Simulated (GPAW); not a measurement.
## PbO (honeycomb monolayer): changed settings of a GW run in GPAW

What do changed inputs do to GW on PbO (honeycomb monolayer)?

Main program and level: GPAW 26.7.0; LDA and many-body steps on it, plane waves.

## (1) The starting structure

The cell holds 2 atoms: 1 Pb and 1 O. Cell: a = 3.440 Å, b = 3.440 Å, c = 11.400 Å, α = 90.0°, β = 90.0°, γ = 120.0°. Vacuum lies along c.

Structure file:

```
Pb O
1.0
     3.44046    0.00000    0.00000
    -1.72023    2.97952    0.00000
     0.00000    0.00000   11.40000
Pb O
1 1
Cartesian
  0.0000 1.9863 5.2048
  1.7202 0.9932 6.1955
```

The structure was relaxed with LDA. The runs that relaxed it are not among those shown. Spin-orbit coupling is left out unless a step names it.

## (2) Base

This step: GPAW 26.7.0; G0W0 on LDA, plane waves, PAW.

G0W0 replaces the xc potential by the self-energy, built once from these orbitals. Only a window of levels is corrected, while the sums run over the empty bands that the input names.

Contents of run.py:

```python
import json
import numpy as np
from gpaw.mpi import world
from gpaw.response.g0w0 import G0W0

gw = G0W0('full.gpw',
    filename='gw',
    kpts=[0, 6],
    bands=(8, 12),
    ecut=40,
    nbands=67,
    truncation='2D',
    integrate_gamma='sphere',
    q0_correction=True,
    frequencies={'type': 'nonlinear', 'domega0': 0.15, 'omega2': 15.0},
    eta=0.1,
    nblocksmax=True)
gw.calculate()
res = {mode: {k: v for k, v in r.items() if k != 'sigma_eskwn'}
       for mode, r in gw.all_results.items()}

if world.rank == 0:
    with open('result.json', 'w') as f:
        json.dump(res, f, default=lambda x: x.tolist())
```

Command:

```
mpirun -n 4 gpaw python run.py
```

Numbers of over 12 decimals in the logs are rounded to 6 here.

The log of the run:

```text
Using integrator: PointIntegrator
NonLinearFrequencyDescriptor(from 0.000 to 55.408 eV, 147 points)
Nonperiodic BCs:  [False False  True]
Using integrator: PointIntegrator
NonLinearFrequencyDescriptor(from 0.000 to 55.408 eV, 147 points)
Nonperiodic BCs:  [False False  True]
Applying analytical 2D correction to W:
    Evaluating Gamma point contribution to W on a 15x15x1 grid
  ___  _ _ _
 |   || | | |
 | | || | | |
 |__ ||_____|
 |___|

BZ k-points: Symmetries present (total): 6

  [... matrices ...]
81 k-points: 9 x 9 x 1 Monkhorst-Pack grid
12 k-points in the irreducible part of the Brillouin zone
       k-points in crystal coordinates                weights
   0:     0.00000000    0.00000000    0.00000000          1/81
   1:     0.11111111    0.00000000    0.00000000          6/81
   2:     0.22222222   -0.11111111    0.00000000          6/81
   3:     0.22222222    0.00000000    0.00000000          6/81
   4:     0.33333333   -0.11111111    0.00000000         12/81
   5:     0.33333333    0.00000000    0.00000000          6/81
   6:     0.33333333    0.33333333    0.00000000          2/81
   7:     0.44444444   -0.22222222    0.00000000          6/81
   8:     0.44444444   -0.11111111    0.00000000         12/81
   9:     0.44444444    0.00000000    0.00000000          6/81
          ...
  11:     0.44444444    0.44444444    0.00000000          6/81

Distributing spins, k-points and bands (1 x 2 x 4) over 1 process
Number of blocks: 4

Quasi particle states:
k-points (IBZ indices): [0, 6]
Band range: (8, 12)
  [... matrices ...]
Computational parameters:
Plane wave cut-off: 40 eV
Number of bands: 67
Coulomb cutoff: 2D
Broadening: 0.1 eV

fxc modes: GW
Kernel: RPA
Using full-frequency real axis integration
Summing all q:

Calculating screened Coulomb potential
2D Coulomb truncation
NonLinearFrequencyDescriptor(from 0.000 to 55.408 eV, 147 points)
Removing empty qpoint cache files...

Calculating chi0 body with:
    Ground state adapter containing:
    Number of spins: 1
    Number of kpoints: 81
    Number of irreducible kpoints: 12
    Number of completely occupied states: 10
    Number of partially occupied states: 10
    Occupied states memory: 4.2724609375 M / cpu

    Linear response parametrization:
    q_c: [0.0, 0.0, 0.0]
    Number of frequency points: 147
    Planewave cutoff: 40.0
    Number of bands: 67
    Number of planewaves: 65
    Broadening (eta): 0.1
    comm.size: 4
    kncomm.size: 1
    blockcomm.size: 4

    Memory estimate of potentially large arrays:
        chi0_wGG: 2.369213 M / cpu
Integrating chi0 body.

Symmetries of q_c:
    Direct symmetries (Uq -> q): 6
    Indirect symmetries (TUq -> q): 6
In total 12 allowed symmetries.

  [... matrices ...]
12 groups of equivalent kpoints. 85.185185% reduction.

Integral kind: spectral function
Integrating chi0 head and wings.

Symmetries of q_c:
    Direct symmetries (Uq -> q): 6
    Indirect symmetries (TUq -> q): 6
In total 12 allowed symmetries.

  [... matrices ...]
12 groups of equivalent kpoints. 85.185185% reduction.

Integral kind: spectral function wings

Calculating chi0 body with:
    Ground state adapter containing:
    Number of spins: 1
    Number of kpoints: 81
    Number of irreducible kpoints: 12
    Number of completely occupied states: 10
    Number of partially occupied states: 10
    Occupied states memory: 4.2724609375 M / cpu

[... the further q-points ...]

Results:
f:      Occupation numbers
eps:     KS-eigenvalues [eV]
vxc:     KS vxc [eV]
exx:     Exact exchange [eV]
sigma:   Self-energies [eV]
dsigma:  Self-energy derivatives
Z:       Renormalization factors
qp:      QP-energies [eV]

k-point 0 (0): (0.000, 0.000, 0.000)                GW
band       f     eps     vxc     exx   sigma  dsigma       Z      qp
                                                                   GW
   8   1.000  -4.006 -21.029 -25.495   4.137  -0.430   0.699  -4.236
   9   1.000  -3.216 -18.469 -23.017   3.928  -0.441   0.694  -3.646
  10   0.000  -0.651 -10.497  -6.816  -2.181  -0.235   0.810   0.563
  11   0.000   3.066  -3.465  -1.711  -1.327  -0.148   0.871   3.439

k-point 1 (6): (0.333, 0.333, 0.000)                GW
band       f     eps     vxc     exx   sigma  dsigma       Z      qp
                                                                   GW
   8   1.000  -4.528 -18.707 -24.075   4.715  -0.539   0.650  -4.952
   9   1.000  -2.685 -17.630 -20.064   2.111  -0.323   0.756  -2.929
  10   0.000   1.002 -14.734 -10.788  -2.018  -0.303   0.767   2.481
  11   0.000   2.096 -13.140  -8.881  -2.398  -0.327   0.753   3.498
```

The job ended after 53 s (4 MPI ranks of Arm Neoverse V2, shared host; peak memory 1.9 GiB; 3.5 min of CPU time).

This step gave:

| Property | Result |
| --- | --- |
| G0W0 gap on the points computed | 3.493 eV |
| least direct G0W0 gap on the computed points | 4.209 eV |
| Z at the valence top | 0.7559 |
| Z at the conduction bottom | 0.8096 |
| starting gap on the mesh | 2.034 eV |
| k of the valence top | 0.3333, 0.3333, 0 |
| k of the conduction bottom | 0, 0, 0 |

The gap on the mesh goes from 2.03 eV to 3.49 eV, a correction of +1.46 eV.

## (3) Fewer bands

Changes to run.py since step 2:

```diff
@@ -10,3 +10,3 @@
     ecut=40,
-    nbands=67,
+    nbands=14,
     truncation='2D',
```

Command:

```
mpirun -n 4 gpaw python run.py
```

The log of the run:

```text
Using integrator: PointIntegrator
NonLinearFrequencyDescriptor(from 0.000 to 26.946 eV, 104 points)
Nonperiodic BCs:  [False False  True]
Using integrator: PointIntegrator
NonLinearFrequencyDescriptor(from 0.000 to 26.946 eV, 104 points)
Nonperiodic BCs:  [False False  True]
Applying analytical 2D correction to W:
    Evaluating Gamma point contribution to W on a 15x15x1 grid
  ___  _ _ _
 |   || | | |
 | | || | | |
 |__ ||_____|
 |___|

BZ k-points: Symmetries present (total): 6

  [... matrices ...]
81 k-points: 9 x 9 x 1 Monkhorst-Pack grid
12 k-points in the irreducible part of the Brillouin zone
       k-points in crystal coordinates                weights
   0:     0.00000000    0.00000000    0.00000000          1/81
   1:     0.11111111    0.00000000    0.00000000          6/81
   2:     0.22222222   -0.11111111    0.00000000          6/81
[...]
9:     0.44444444    0.00000000    0.00000000          6/81
          ...
  11:     0.44444444    0.44444444    0.00000000          6/81

Distributing spins, k-points and bands (1 x 2 x 4) over 1 process
Number of blocks: 4

Quasi particle states:
k-points (IBZ indices): [0, 6]
Band range: (8, 12)
  [... matrices ...]
Computational parameters:
Plane wave cut-off: 40 eV
Number of bands: 14
Coulomb cutoff: 2D
Broadening: 0.1 eV

fxc modes: GW
Kernel: RPA
Using full-frequency real axis integration
Summing all q:

Calculating screened Coulomb potential
2D Coulomb truncation
NonLinearFrequencyDescriptor(from 0.000 to 26.946 eV, 104 points)
Removing empty qpoint cache files...

Calculating chi0 body with:
    Ground state adapter containing:
    Number of spins: 1
    Number of kpoints: 81
    Number of irreducible kpoints: 12
    Number of completely occupied states: 10
[...]
q_c: [0.0, 0.0, 0.0]
    Number of frequency points: 104
    Planewave cutoff: 40.0
    Number of bands: 14
    Number of planewaves: 65
    Broadening (eta): 0.1
    comm.size: 4
    kncomm.size: 1
    blockcomm.size: 4

    Memory estimate of potentially large arrays:
        chi0_wGG: 1.676178 M / cpu
Integrating chi0 body.

Symmetries of q_c:
    Direct symmetries (Uq -> q): 6
    Indirect symmetries (TUq -> q): 6
In total 12 allowed symmetries.

  [... matrices ...]
12 groups of equivalent kpoints. 85.185185% reduction.

Integral kind: spectral function
Integrating chi0 head and wings.

Symmetries of q_c:
    Direct symmetries (Uq -> q): 6
    Indirect symmetries (TUq -> q): 6
In total 12 allowed symmetries.

  [... matrices ...]
12 groups of equivalent kpoints. 85.185185% reduction.

Integral kind: spectral function wings

Calculating chi0 body with:
    Ground state adapter containing:
    Number of spins: 1
    Number of kpoints: 81
    Number of irreducible kpoints: 12
    Number of completely occupied states: 10
    Number of partially occupied states: 10
    Occupied states memory: 4.2724609375 M / cpu

[... the further q-points ...]

Results:
f:      Occupation numbers
eps:     KS-eigenvalues [eV]
vxc:     KS vxc [eV]
exx:     Exact exchange [eV]
sigma:   Self-energies [eV]
dsigma:  Self-energy derivatives
Z:       Renormalization factors
qp:      QP-energies [eV]

k-point 0 (0): (0.000, 0.000, 0.000)                GW
band       f     eps     vxc     exx   sigma  dsigma       Z      qp
                                                                   GW
   8   1.000  -4.006 -21.029 -25.495   4.285  -0.471   0.680  -4.129
   9   1.000  -3.216 -18.469 -23.017   4.196  -0.481   0.675  -3.454
  10   0.000  -0.651 -10.497  -6.816  -1.244  -0.222   0.818   1.342
[...]
k-point 1 (6): (0.333, 0.333, 0.000)                GW
band       f     eps     vxc     exx   sigma  dsigma       Z      qp
                                                                   GW
[...]
10   0.000   1.002 -14.734 -10.788  -1.107  -0.306   0.766   3.175
  11   0.000   2.096 -13.140  -8.881  -1.286  -0.321   0.757   4.347
```

The job ended after 20 s (4 MPI ranks; peak memory 1.9 GiB; 78 s of CPU time).

This step gave:

```yaml
g0w0_gap_on_the_points_computed: 3.972 eV
least_direct_g0w0_gap_on_the_computed_points: 4.796 eV
z_at_the_valence_top: 0.7422
z_at_the_conduction_bottom: 0.8180
starting_gap_on_the_mesh: 2.034 eV
k_of_the_valence_top: 0.3333, 0.3333, 0
k_of_the_conduction_bottom: 0, 0, 0
```

## (4) Low response cutoff

Changes to run.py since step 3:

```diff
@@ -9,4 +9,4 @@
     bands=(8, 12),
-    ecut=40,
-    nbands=14,
+    ecut=10,
+    nbands=67,
     truncation='2D',
```

Command:

```
mpirun -n 4 gpaw python run.py
```

The log of the run:

```text
Using integrator: PointIntegrator
NonLinearFrequencyDescriptor(from 0.000 to 55.408 eV, 147 points)
Nonperiodic BCs:  [False False  True]
Using integrator: PointIntegrator
NonLinearFrequencyDescriptor(from 0.000 to 55.408 eV, 147 points)
Nonperiodic BCs:  [False False  True]
Applying analytical 2D correction to W:
    Evaluating Gamma point contribution to W on a 15x15x1 grid
  ___  _ _ _
 |   || | | |
 | | || | | |
 |__ ||_____|
 |___|

BZ k-points: Symmetries present (total): 6

  [... matrices ...]
81 k-points: 9 x 9 x 1 Monkhorst-Pack grid
12 k-points in the irreducible part of the Brillouin zone
       k-points in crystal coordinates                weights
   0:     0.00000000    0.00000000    0.00000000          1/81
   1:     0.11111111    0.00000000    0.00000000          6/81
   2:     0.22222222   -0.11111111    0.00000000          6/81
[...]
9:     0.44444444    0.00000000    0.00000000          6/81
          ...
  11:     0.44444444    0.44444444    0.00000000          6/81

Distributing spins, k-points and bands (1 x 2 x 4) over 2 processes
Number of blocks: 2

Quasi particle states:
k-points (IBZ indices): [0, 6]
Band range: (8, 12)
  [... matrices ...]
Computational parameters:
Plane wave cut-off: 10 eV
Number of bands: 67
Coulomb cutoff: 2D
Broadening: 0.1 eV

fxc modes: GW
Kernel: RPA
Using full-frequency real axis integration
Summing all q:

Calculating screened Coulomb potential
2D Coulomb truncation
NonLinearFrequencyDescriptor(from 0.000 to 55.408 eV, 147 points)
Removing empty qpoint cache files...

Calculating chi0 body with:
    Ground state adapter containing:
    Number of spins: 1
    Number of kpoints: 81
    Number of irreducible kpoints: 12
    Number of completely occupied states: 10
[...]
q_c: [0.0, 0.0, 0.0]
    Number of frequency points: 147
    Planewave cutoff: 10.0
    Number of bands: 67
    Number of planewaves: 5
    Broadening (eta): 0.1
    comm.size: 4
    kncomm.size: 2
    blockcomm.size: 2

    Memory estimate of potentially large arrays:
        chi0_wGG: 0.028038 M / cpu
Integrating chi0 body.

Symmetries of q_c:
    Direct symmetries (Uq -> q): 6
    Indirect symmetries (TUq -> q): 6
In total 12 allowed symmetries.

  [... matrices ...]
12 groups of equivalent kpoints. 85.185185% reduction.

Integral kind: spectral function
Integrating chi0 head and wings.

Symmetries of q_c:
    Direct symmetries (Uq -> q): 6
    Indirect symmetries (TUq -> q): 6
In total 12 allowed symmetries.

  [... matrices ...]
12 groups of equivalent kpoints. 85.185185% reduction.

Integral kind: spectral function wings

Calculating chi0 body with:
    Ground state adapter containing:
    Number of spins: 1
    Number of kpoints: 81
    Number of irreducible kpoints: 12
    Number of completely occupied states: 10
    Number of partially occupied states: 10
    Occupied states memory: 4.2724609375 M / cpu

[... the further q-points ...]

Results:
f:      Occupation numbers
eps:     KS-eigenvalues [eV]
vxc:     KS vxc [eV]
exx:     Exact exchange [eV]
sigma:   Self-energies [eV]
dsigma:  Self-energy derivatives
Z:       Renormalization factors
qp:      QP-energies [eV]

k-point 0 (0): (0.000, 0.000, 0.000)                GW
band       f     eps     vxc     exx   sigma  dsigma       Z      qp
                                                                   GW
   8   1.000  -4.006 -21.029 -25.495   2.879  -0.308   0.764  -5.219
   9   1.000  -3.216 -18.469 -23.017   2.808  -0.329   0.752  -4.525
  10   0.000  -0.651 -10.497  -6.816  -2.069  -0.219   0.820   0.672
[...]
k-point 1 (6): (0.333, 0.333, 0.000)                GW
band       f     eps     vxc     exx   sigma  dsigma       Z      qp
                                                                   GW
[...]
10   0.000   1.002 -14.734 -10.788  -2.064  -0.251   0.800   2.507
  11   0.000   2.096 -13.140  -8.881  -2.345  -0.288   0.776   3.582
```

The job ended after 45 s (4 MPI ranks; peak memory 1.9 GiB; 3 min of CPU time).

Numbers from this step:

- G0W0 gap on the points computed: 3.856 eV
- least direct G0W0 gap on the computed points: 5.197 eV
- Z at the valence top: 0.7985
- Z at the conduction bottom: 0.8203
- starting gap on the mesh: 2.034 eV
- k of the valence top: 0.3333, 0.3333, 0
- k of the conduction bottom: 0, 0, 0

[end of part 1 of 2]

[Paths, hosts, dates, memory and timing lines, banners, echoed tables and standing remarks are left out of the program output.]

[Logs are printed without paths, hosts, clocks, repeated set-up lines and the standing remarks that a program may print on its own settings, such as how far it seeks lower states.]

[Runs of the session that timed out or met a known fault of the program may be left out.]

[Hosts, paths, dates, database ids (printed as entryN), source tags and the programs' standing remarks are cut or masked in the printed files.]
